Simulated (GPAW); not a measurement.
# Near-edge structure at the Se K edge of zinc-blende (ZnSe)₁₋ₓ(CdSe)ₓ at x = 0.25

What does the Se K edge look like in zinc-blende (ZnSe)₁₋ₓ(CdSe)ₓ at x = 0.25?

Calculated with GPAW 26.7.0; X-ray absorption from dipole matrix elements to empty bands, plane-wave PAW revPBE.

### 1. The structure

The cell holds 16 atoms: 6 Zn, 8 Se and 2 Cd. Its edges and angles: a = 8.151 Å, b = 8.151 Å, c = 8.151 Å, α = 60.0°, β = 60.0°, γ = 60.0°. 16-atom zinc-blende cell, 2 of 8 Zn sites taken by Cd at random, lattice constants typed for the ends and interpolated (Vegard).

### 2. Relaxation

The cell was built by hand, so its atoms are relaxed first: near-edge features follow bond lengths closely.

The input, relax.py:

```python
import numpy as np
from ase import Atoms
from ase.parallel import parprint, paropen
from gpaw import GPAW, PW, FermiDirac, Mixer, MixerDif, setup_paths
from ase.optimize import BFGS

atoms = Atoms('ZnSeZnSeZnSeZnSeCdSeZnSeCdSeZnSe',
    cell=[[0, 5.7635, 5.7635],
     [5.7635, 0, 5.7635],
     [5.7635, 5.7635, 0]],
    scaled_positions=[[0.000298, 0.996717, 0.000922],
     [0.123147, 0.12665, 0.124222],
     [0.002095, 0.001257, 0.50237],
     [0.12827, 0.124798, 0.623176],
     [0.999455, 0.50141, 0.997743],
     [0.12522, 0.625313, 0.124057],
     [0.001614, 0.502288, 0.500202],
     [0.125518, 0.625163, 0.626984],
     [0.504043, 0.999841, 0.000282],
     [0.621728, 0.122276, 0.123124],
     [0.498609, 0.999057, 0.503786],
     [0.622451, 0.123455, 0.62543],
     [0.498036, 0.49926, 0.999494],
     [0.628983, 0.631913, 0.126482],
     [0.50332, 0.499638, 0.500802],
     [0.626467, 0.624336, 0.626866]],
    pbc=True)
atoms.calc = GPAW(legacy_gpaw=True, mode=PW(400, force_complex_dtype=True), xc='revPBE', setups={},
    kpts={'size': (3, 3, 3), 'gamma': True}, occupations=FermiDirac(0.08),
    charge=0, mixer=Mixer(0.1, 5, 50), maxiter=150,
    convergence={'density': 0.0001, 'eigenstates': 1e-6}, txt='relax.txt')
steps = []
opt = BFGS(atoms, logfile='-')
opt.attach(lambda: steps.append([atoms.get_potential_energy(), float(np.linalg.norm(atoms.get_forces(), axis=1).max())]))
done = opt.run(fmax=0.05, steps=30)
out = dict(done=bool(done), steps=steps, frac=atoms.get_scaled_positions().tolist())
import json
with paropen('out.json', 'w') as f:
    json.dump(out, f)
```

The run is started by

```
OMP_NUM_THREADS=1 mpirun -n 4 gpaw python relax.py
```

Numbers of over 12 decimals in the logs are rounded to 6 here.

Output:

```text
Input parameters:
  convergence: {density: 0.0001,
                eigenstates: 1e-06}
  kpts: {gamma: True,
         size: (3, 3, 3)}
  maxiter: 150
  mixer: {backend: pulay,
          beta: 0.1,
          method: separate,
          nmaxold: 5,
          weight: 50}
  mode: {ecut: 400.0,
         force_complex_dtype: True,
         name: pw}
  occupations: {fixmagmom: False,
                name: fermi-dirac,
[...]
14 Zn    0.03016   -0.01137   -0.03392
 15 Se   -0.00308    0.01226    0.00545
Step     Time          Energy          fmax
BFGS:    0 02:06:19      -41.633956        2.322333
BFGS:    1 02:07:05      -41.861459        1.793918
BFGS:    2 02:07:59      -42.250937        0.291700
BFGS:    3 02:08:39      -42.262608        0.261856
BFGS:    4 02:09:14      -42.267563        0.206020
BFGS:    5 02:09:54      -42.273762        0.081660
BFGS:    6 02:10:34      -42.275346        0.046787
[key lines of the parts left out:]
Converged after 8 iterations.
Dipole moment: (-25.186012, -28.466281, -32.470301) |e|*Ang
Free energy:    -42.275346
Fermi level: 4.61871
```

Wall time 5.6 min (4 MPI ranks of Intel Xeon Platinum 8259CL at 2.50GHz (Skylake/Cascade Lake), shared host); peak memory 0.38 GiB.

In 6 steps the energy fell by 641 meV (energies extrapolated to zero smearing) and the largest force to 0.047 eV/Å. Atom 10 (Se; the text counts from 1, the script from 0) is among those that moved most, by 0.17 Å.

### 3. The field without a hole

A plain self-consistent run shows whether there is a gap, which decides the set-up of the core-hole run.

The input, scf.py:

```python
import numpy as np
from ase import Atoms
from ase.parallel import parprint, paropen
from gpaw import GPAW, PW, FermiDirac, Mixer, MixerDif, setup_paths
from gpaw.test import gen
setup_paths.insert(0, '.')
gen('Se', name='nch1s', xcname='revPBE', corehole=(1, 0, 0), write_xml=True)
from gpaw.mpi import world
world.barrier()

atoms = Atoms('ZnSeZnSeZnSeZnSeCdSeZnSeCdSeZnSe',
    cell=[[0, 5.7635, 5.7635],
     [5.7635, 0, 5.7635],
     [5.7635, 5.7635, 0]],
    scaled_positions=[[0.0012237, 0.9990495, 0.9990189],
     [0.1068998, 0.1309042, 0.1308053],
     [0.0012708, 0.0007664, 0.5008828],
     [0.1255087, 0.1259242, 0.6256815],
     [0.0023555, 0.499742, 0.9978231],
     [0.1085847, 0.6301596, 0.1305318],
     [0.0024175, 0.5008285, 0.5005234],
     [0.1272542, 0.6259113, 0.6247547],
     [0.4975288, 0.0029015, 0.9976816],
     [0.6365317, 0.1125963, 0.1376877],
     [0.498688, 0.9985963, 0.5024056],
     [0.6314369, 0.1307274, 0.6070758],
     [0.4990523, 0.5017072, 0.0006328],
     [0.6376533, 0.6142242, 0.1379262],
     [0.5008313, 0.499375, 0.5027843],
     [0.6320669, 0.6299149, 0.6098182]],
    pbc=True)
atoms.calc = calc = GPAW(legacy_gpaw=True, mode=PW(400, force_complex_dtype=True), xc='revPBE', setups={1: 'nch1s'},
    kpts={'size': (3, 3, 3), 'gamma': True}, occupations=FermiDirac(0.05),
    charge=0, mixer=Mixer(0.1, 5, 50), maxiter=150,
    convergence={'density': 0.0001, 'eigenstates': 1e-6}, txt='scf.txt')
energy = atoms.get_potential_energy() + calc.get_reference_energy()
ef = calc.get_fermi_level()
out = dict(energy=energy, fermi=ef, forces=atoms.get_forces().tolist())
parprint(f'all-electron energy {energy:.4f} eV, Fermi level {ef:.4f} eV')
ev = np.array([[calc.get_eigenvalues(k, s) for k in range(len(calc.get_ibz_k_points()))] for s in range(calc.get_number_of_spins())])
out['homo'], out['lumo'], out['counts'] = ev[ev < ef].max(), ev[ev > ef].min(), sorted(set((ev < ef).sum((0, 2)).tolist()))
out['filled'] = (ev[:, 0] < ef).sum(1).tolist()
import json
with paropen('out.json', 'w') as f:
    json.dump(out, f)
```

The run is started by

```
OMP_NUM_THREADS=1 mpirun -n 4 gpaw python scf.py
```

Output:

```text
Input parameters:
  convergence: {density: 0.0001,
                eigenstates: 1e-06}
  kpts: {gamma: True,
         size: (3, 3, 3)}
  maxiter: 150
  mixer: {backend: pulay,
          beta: 0.1,
          method: separate,
          nmaxold: 5,
          weight: 50}
  mode: {ecut: 400.0,
         force_complex_dtype: True,
         name: pw}
  occupations: {fixmagmom: False,
                name: fermi-dirac,
                width: 0.05}
  setups: {1: nch1s}
  xc: revPBE

Initialize ...

[... PAW data sets ...]

Reference energy: -1126416.612479  # eV

Spin-paired calculation

[... convergence settings ...]
Symmetries present (total): 1
  [... symmetry matrices ...]

27 k-points: 3 x 3 x 3 Monkhorst-Pack grid
14 k-points in the irreducible part of the Brillouin zone
       k-points in crystal coordinates                weights
   0:     0.00000000    0.00000000    0.00000000          1/27
   1:     0.00000000    0.00000000    0.33333333          2/27
   2:     0.00000000    0.33333333   -0.33333333          2/27
   3:     0.00000000    0.33333333    0.00000000          2/27
   4:     0.00000000    0.33333333    0.33333333          2/27
   5:     0.33333333   -0.33333333   -0.33333333          2/27
   6:     0.33333333   -0.33333333    0.00000000          2/27
   7:     0.33333333   -0.33333333    0.33333333          2/27
   8:     0.33333333    0.00000000   -0.33333333          2/27
   9:     0.33333333    0.00000000    0.00000000          2/27
          ...
  13:     0.33333333    0.33333333    0.33333333          2/27

Wave functions: Plane wave expansion
  Cutoff energy: 400.000 eV
  Number of coefficients (min, max): 6879, 6975
  Pulay-stress correction: 0.000000 eV/Ang^3 (de/decut=0.000000)
  Using FFTW library
  Wavefunction extrapolation:
    Improved wavefunction reuse through dual PAW basis

Occupation numbers: Fermi-Dirac:
  width: 0.0500  # eV

Eigensolver
   Davidson(niter=2)

Densities:
  Coarse grid: 40*40*40 grid
  Fine grid: 80*80*80 grid
  Total Charge: 0.000000

Density mixing:
  Method: separate
  Backend: pulay
  Linear mixing parameter: 0.1
  old densities: 5
  Width of damping distribution: 1.1
  Damping of long wavelength oscillations: 50

[... Hamiltonian set-up ...]
Number of atoms: 16
Number of atomic orbitals: 104
Number of bands in calculation: 91
Number of valence electrons: 144
Bands to converge: occupied

... initialized

Initializing position-dependent things.

Density initialized from atomic densities
Creating initial wave functions:
  91 bands from LCAO basis set

                            Zn
                         Se

                Se
                     Zn            Zn
                  Se  Cd
         Se Cd         Se
                            Zn
               Se
                   Zn
                Se

       Se   Zn

Atomic positions and initial magnetic moments

Positions:
   0 Zn    11.515867    5.764898    5.765075    ( 0.0000,  0.0000,  0.0000)
   1 Se     1.508363    1.370013    1.370583    ( 0.0000,  0.0000,  0.0000)
   2 Zn     2.891255    2.894162    0.011741    ( 0.0000,  0.0000,  0.0000)
   3 Se     4.331879    4.329485    1.449134    ( 0.0000,  0.0000,  0.0000)
   4 Zn     8.631216    5.764529    2.893839    ( 0.0000,  0.0000,  0.0000)
   5 Se     4.384245    1.378148    4.257753    ( 0.0000,  0.0000,  0.0000)
   6 Zn     5.771292    2.898700    2.900458    ( 0.0000,  0.0000,  0.0000)
[...]
13 Se     4.335019    4.470052    7.215196    ( 0.0000,  0.0000,  0.0000)
  14 Zn     5.775945    5.784339    5.764689    ( 0.0000,  0.0000,  0.0000)
  15 Se     7.145202    7.157605    7.273432    ( 0.0000,  0.0000,  0.0000)

Unit cell:
           periodic     x           y           z      points  spacing
  1. axis:    yes    0.000000    5.763500    5.763500    40     0.1664
  2. axis:    yes    5.763500    0.000000    5.763500    40     0.1664
  3. axis:    yes    5.763500    5.763500    0.000000    40     0.1664

  Lengths:   8.150820   8.150820   8.150820
  Angles:   60.000000  60.000000  60.000000

Effective grid spacing dv^(1/3) = 0.1815

iter:   1   -43.529237
iter:   2   -43.359784   -0.70  -1.20
iter:   3   -42.248227   -1.18  -1.27
iter:   4   -42.329692   -1.93  -1.62
iter:   5   -42.579013   -1.58  -1.68
iter:   6   -42.324347   -2.66  -2.17
iter:   7   -42.324191   -1.95  -2.41
iter:   8   -42.274504c  -3.11  -2.65
iter:   9   -42.274442c  -4.01  -3.19
iter:  10   -42.274602c  -4.82  -3.26
iter:  11   -42.274431c  -4.47  -3.33
iter:  12   -42.274581c  -4.77  -3.58
iter:  13   -42.274470c  -5.80  -3.69
iter:  14   -42.274458c  -6.11c -3.81
iter:  15   -42.274463c  -6.69c -3.91
iter:  16   -42.274477c  -5.46  -4.03c
iter:  17   -42.274469c  -7.02c -4.23c

Converged after 17 iterations.

Dipole moment: (-25.187716, -28.468136, -32.472352) |e|*Ang

Energy contributions relative to reference atoms: (reference = -1126416.612479)

Kinetic:       +134.148682
Potential:     -115.657464
External:        +0.000000
XC:             -60.467947
Entropy (-ST):   -0.000002
Local:           -0.297739
SIC:             +0.000000
--------------------------
Free energy:    -42.274470
Extrapolated:   -42.274469

Showing only first 2 kpts
 Kpt  Band  Eigenvalues  Occupancy
  0    70      3.96887    1.99999
  0    71      4.02964    1.99997
  0    72      5.12738    0.00004
  0    73      6.44999    0.00000

  1    70      3.76142    2.00000
  1    71      3.81588    2.00000
  1    72      6.30285    0.00000
  1    73      6.72248    0.00000

Fermi level: 4.59120

Gap: 1.098 eV
Transition (v -> c):
  (s=0, k=0, n=71, [0.00, 0.00, 0.00]) -> (s=0, k=0, n=72, [0.00, 0.00, 0.00])
No difference between direct/indirect transitions

Forces in eV/Ang:
  0 Zn   -0.02390    0.00469    0.03682
  1 Se   -0.00581    0.02293    0.01183
  2 Zn   -0.00939    0.03163   -0.00250
  3 Se   -0.00903   -0.01269   -0.00576
  4 Zn   -0.02480    0.00510    0.02998
  5 Se    0.01548    0.01704   -0.00035
  6 Zn   -0.00536    0.02329   -0.01080
[...]
13 Se   -0.01150   -0.03237   -0.00028
 14 Zn    0.03156   -0.01061   -0.03400
 15 Se   -0.00559    0.01248    0.00702
Scalar-relativistic atomic revPBE calculation for Se (Selenium, Z=34)
Core hole in 1s state (1s occupation: 2.0)
600 radial gridpoints.
|------------------------------------------------|
|------------------------------------------------|
[... the atom generator's iteration count ...]

Energy contributions:
-------------------------
Kinetic:    +2477.971916
XC:           -87.964052
Potential:  -4819.436766
-------------------------
Total:      -2429.428902

state      eigenvalue         ekin         rmax
-----------------------------------------------
1s^2.0 :  -459.271306   587.321016        0.029
2s^2.0 :   -59.039756   114.360491        0.164
2p^6.0 :   -51.947080   111.146233        0.132
3s^2.0 :    -7.844713    26.896934        0.502
3p^6.0 :    -5.622153    24.298796        0.500
3d^10.0:    -1.950171    19.203184        0.453
4s^2.0 :    -0.632740     3.600676        1.515
4p^4.0 :    -0.237876     2.227917        1.813
-----------------------------------------------
(units: Bohr and Hartree)

Generating PAW setup
Kinetic energy of the core from tauc = 2492.509997644418
Cutoffs:
rc(s)=1.600
rc(p)=1.900
rc(d)=1.600
rc(vbar)=1.440
rc(comp)=1.600
rc(nct)=1.900

Kinetic energy of the core states: 2461.858897
Charge: 0.0
Core electrons: 28.0
Valence electrons: 6.0
Pseudo-core charge: 1.075173
Shape function alpha=3.906
Pseudo-electron charge 7.361945
state    eigenvalue         norm
--------------------------------
4s(2) :    -0.632740     1.089437
*s    :     0.367260
4p(4) :    -0.237876     1.026974
*p    :     0.762124
*d    :     0.000000
--------------------------------

Diagonalizing with gridspacing h=0.050

state   all-electron     PAW
-------------------------------
4s:      -0.632740    -0.633239
4p:      -0.237876    -0.238247
*d:                    0.036915
*f:                    0.071179
-------------------------------
all-electron energy -1126458.8869 eV, Fermi level 4.5912 eV
```

It took 96 s on 4 MPI ranks; peak memory 0.38 GiB.

The mesh shows a gap of 1.10 eV. The excited electron is kept all the same, so that all members of the series, with or without a gap, are treated alike.

### 4. Cell without a hole, the energy reference

The photon energy needs a difference of total energies, so the cell and mesh of the coming hole run are first run without a hole.

scf.py, as its differences from that of step 3:

```diff
@@ -32,3 +32,3 @@
 atoms.calc = calc = GPAW(legacy_gpaw=True, mode=PW(400, force_complex_dtype=True), xc='revPBE', setups={1: 'nch1s'},
-    kpts={'size': (3, 3, 3), 'gamma': True}, occupations=FermiDirac(0.05),
+    kpts={'size': (3, 3, 3), 'gamma': True}, occupations=FermiDirac(0.02),
     charge=0, mixer=Mixer(0.1, 5, 50), maxiter=150,
```

Output:

```text
Input parameters:
  convergence: {density: 0.0001,
                eigenstates: 1e-06}
  kpts: {gamma: True,
         size: (3, 3, 3)}
  maxiter: 150
  mixer: {backend: pulay,
          beta: 0.1,
          method: separate,
          nmaxold: 5,
          weight: 50}
  mode: {ecut: 400.0,
         force_complex_dtype: True,
         name: pw}
  occupations: {fixmagmom: False,
                name: fermi-dirac,
[...]
4s(2) :    -0.632740     1.089437
*s    :     0.367260
4p(4) :    -0.237876     1.026974
*p    :     0.762124
*d    :     0.000000
--------------------------------

Diagonalizing with gridspacing h=0.050

state   all-electron     PAW
-------------------------------
4s:      -0.632740    -0.633239
4p:      -0.237876    -0.238247
*d:                    0.036915
*f:                    0.071179
-------------------------------
all-electron energy -1126458.8869 eV, Fermi level 4.4460 eV
[key lines of the parts left out:]
Converged after 17 iterations.
Dipole moment: (-25.187716, -28.468135, -32.472352) |e|*Ang
Free energy:    -42.274470
Fermi level: 4.44595
```

It took 93 s on 4 MPI ranks; peak memory 0.39 GiB; 6.2 min of CPU time.

Reference energy: -1126458.887 eV with the cores included.

[end of part 1 of 3]

[Banner, clock and machine lines of the logs are left out without a mark of their own.]

[Logs are printed without paths, hosts, clocks, repeated set-up lines and the standing remarks that a program may print on its own settings, such as how far it seeks lower states.]

[Hosts, paths, dates, database ids (printed as entryN), source tags and the programs' standing remarks are cut or masked in the printed files.]

[Lists of maxima count a maximum above −3 eV only where it reaches 4 % of the highest in the window and stands out from its surroundings by 2 % of it (1.5 % where it reaches 55 %); shoulders and weaker maxima are passed over, and of the rest the first, up to two pre-edge ones and the few strongest are named.]
